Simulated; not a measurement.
## Random alloy of the monoclinic HfO2-TiO2 line, x = 0.0625 (96 atoms): from LDA to hybrid functionals

The cell holds 96 atoms: 30 Hf, 64 O and 2 Ti. Cell: a = 10.248 Å, b = 10.347 Å, c = 10.606 Å, α = 90.0°, β = 99.6°, γ = 90.0°. It derives from HfO2 (monoclinic HfO2-TiO2) and TiO2, repeated 2×2×2. monoclinic HfO2-TiO2: 96 atoms, 2 of 32 Hf sites given to Ti at random, cell and internal coordinates interpolated linearly between the end members (Vegard's rule); not relaxed, displaced by a Gaussian of 0.02 A. Lattice constants are starting values near those of PBE.

* method: Kohn-Sham DFT, PBE, PAW (set soft_2), plane waves (and 4 further levels or steps)
* program: unnamed code
* settings of one run: cutoff 420 eV, 1×1×1 k-mesh, fixed occupations, threads 4, repeats 1×1×1, PAW set soft 2
* cost: 6 runs, 13 min in all on 4 threads of AMD EPYC 9R14 (Zen 4), shared host (the runs of this entry)
* notes: One k-point samples the zone, so gaps and level spacings can miss the band edges. The geometry was built by rule, was displaced at random and isn’t relaxed at this level: its force components are 0.49 eV/Å r.m.s. The host structure and its lattice constant were typed by rule, without a check against the phase diagram. The levels lack spin–orbit coupling, which is large for the heavy elements here.
* free energy per atom: -5345.0482 eV/atom
* density: 9.695 g/cm³
* pressure: 3.965 GPa
* r.m.s. force component: 0.4932 eV/Å
* spacing of highest filled and lowest empty level: 2.129 eV
* wall time of the 5 DFT runs: 13 min

In order of size, the gap is 2.07 eV (LDA), 2.12 eV (PBEsol), 2.13 eV (PBE), 2.43 eV (r2SCAN) and 3.59 eV (HSE06). Among the changes of functional, dispersion, potentials or spin set against this reference, functional HSE06 moves the forces most, by 88 meV/Å r.m.s. (18 %).

[Hosts, paths, dates, database ids (printed as entryN), source tags and the programs' standing remarks are cut or masked in the printed files.]
